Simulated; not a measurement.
# Random alloy of the zinc-blende GaP-GaAs line, x = 0.5 (64 atoms): relaxation and levels of theory

Which bonds does the relaxation leave, and how do the Kohn-Sham gap, forces and pressure change with k-mesh and functional?

Calculated with an electronic-structure code: Kohn-Sham DFT, PBE, PAW (set soft_2), plane waves; cutoff 420 eV, Γ point, fermi-dirac smearing of 0.025 eV.

**The cell**

The cell holds 64 atoms: 32 Ga, 16 P and 16 As. Its edges and angles: a = 11.260 Å, b = 11.260 Å, c = 11.260 Å, α = 90.0°, β = 90.0°, γ = 90.0°. It derives from GaP (zinc-blende GaP-GaAs) and GaAs, repeated 2×2×2. Zinc-blende GaP-GaAs: 64 atoms, 16 of 32 P sites given to As at random, cell and internal coordinates interpolated linearly between the end members (Vegard's rule); not relaxed, displaced by a Gaussian of 0.02 Å. Lattice constants are starting values near those of PBE.

Cell and atoms were relaxed with PBE. The walk converged after 4 steps by the program's count, with a largest force component of 0.00249 eV/Å; it began at an r.m.s. force component of 0.34 eV/Å. The edges went from 11.260, 11.260, 11.260 to 11.259, 11.258, 11.257 Å, and the volume from 22.307 to 22.294 Å³ an atom (-0.1 %).

The input of the reference single point:

```yaml
crystal:
  lattice:
    - [11.25916, 4.0e-05, 0.00018]
    - [4.0e-05, 11.25776, -0.00031]
    - [0.00018, -0.00031, 11.25676]
  atoms:
    - { symbol: Ga, position: [0.9994, 0.00636, 0.9985] }
    - { symbol: P, position: [0.12505, 0.12598, 0.12391] }
    - { symbol: Ga, position: [0.00528, 0.25038, 0.25062] }
    - { symbol: P, position: [0.12383, 0.37583, 0.37549] }
    [... 58 atom lines left out ...]
    - { symbol: Ga, position: [0.75025, 0.74955, 0.50729] }
    - { symbol: P, position: [0.87373, 0.87466, 0.62661] }
kpoints:
  mp_grid: { grid: [1, 1, 1] }
hamiltonian:
  xc: pbe
scf:
  occupations: { method: fermi_dirac, width: 0.025 }
output:
  forces: true
  stress: true
  populations: true
  dos:
    method: { smearing: { sigma: 0.08 } }
    de: 0.05
    projected: { site_lists: { As: [As], Ga: [Ga], P: [P] } }
  eigenvalues: true
  write_density: true
  write_potential: true
  volumetric_format: npy
```

**Bonds after relaxation**

Bonds by pair of elements; cutoffs follow the first minimum of g(r), held within bounds set by covalent radii, and pairs that aren't listed don't count as bonded:

| pair A-B | cutoff (Å) | bonds | mean length (Å) | spread (Å) | shortest (Å) | B about A | A about B |
| --- | --- | --- | --- | --- | --- | --- | --- |
| Ga-As | 2.88 | 64 | 2.47 | 0.006 | 2.46 | 2 | 4 |
| Ga-P | 2.83 | 64 | 2.40 | 0.009 | 2.38 | 2 | 4 |

How many atoms have how many bonded neighbours:

| element | mean | 4 |
| --- | --- | --- |
| As | 4 | 16 |
| Ga | 4 | 32 |
| P | 4 | 16 |

**Levels of theory**

Single points at the relaxed geometry:

```
functional  k-mesh  Kohn-Sham gap (eV)  pressure (GPa)  r.m.s. force component (eV/Å)  SCF cycles     time
       PBE   1×1×1               0.797            0.00                          0.001           9     52 s
       PBE   2×2×2               0.811           -0.24                          0.012           8    7 min
     HSE06   1×1×1               1.751           -2.00                          0.017          24   14 min
    r2SCAN   1×1×1               1.293           -2.57                          0.018           9  1.9 min
    PBEsol   1×1×1               0.721           -2.86                          0.009           8     46 s
```

The gap is that between the highest filled and lowest empty Kohn-Sham level on the run's k-points. Cutoffs: 420 eV for PBE, HSE06 and PBEsol; 500 eV for r2SCAN. Times come from shared hosts and are rough.

**Findings**

The Kohn-Sham gap is 0.80 eV with PBE on the 1×1×1 mesh and 0.81 eV on 2×2×2. On the 1×1×1 mesh HSE06 changes the gap by +0.95 eV against PBE. Carrying that shift over to the 2×2×2 mesh gives 0.81 + 0.95 = 1.77 eV, an estimate that takes the shift to be alike at all k-points. On the reference's mesh the gap changes with r2SCAN by +0.50 eV and PBEsol by -0.08 eV. Against the reference the pressure changes with HSE06 by -2.0 GPa, r2SCAN by -2.6 GPa and PBEsol by -2.9 GPa; a negative change means a smaller volume than PBE would take. The denser mesh moves the energy by -84.3 meV/atom and the pressure by -0.23 GPa, so the reference mesh, on which the relaxation ran, isn't converged.

Limits: All single points share the geometry relaxed with PBE. One random arrangement of the atoms on their sites. In some runs the program notes that it cut back its work space to fit the memory limit, the exchange threshold is loose for the stress and the SCF threshold is loose for the stress. Spin–orbit coupling is left out; it splits the top valence bands of compounds with Ge, As, Se, Sb or Te and narrows their gaps.

Measured cost of this study's runs, whether or not they are used above (Ga2AsP, 64 atoms), all on 4 threads of Intel Xeon at 2.50GHz (Skylake/Cascade Lake), shared host:

| run | level | k-mesh | cutoff | wall time |
| --- | --- | --- | --- | --- |
| SCF | PBE | 1×1×1 | 420 eV | 39 s |
| cell relaxation | PBE | 1×1×1 | 420 eV | 2.7 min |
| SCF and DOS | PBE | 1×1×1 | 420 eV | 52 s |
| SCF and DOS | PBE | 2×2×2 | 420 eV | 7 min |
| SCF and DOS | HSE06 | 1×1×1 | 420 eV | 14 min |
| SCF and DOS | r2SCAN | 1×1×1 | 500 eV | 1.9 min |
| SCF and DOS | PBEsol | 1×1×1 | 420 eV | 46 s |

[Logs are printed without paths, hosts, clocks, repeated set-up lines and the standing remarks that a program may print on its own settings, such as how far it seeks lower states.]

[Hosts, paths, dates, database ids (printed as entryN), source tags and the programs' standing remarks are cut or masked in the printed files.]
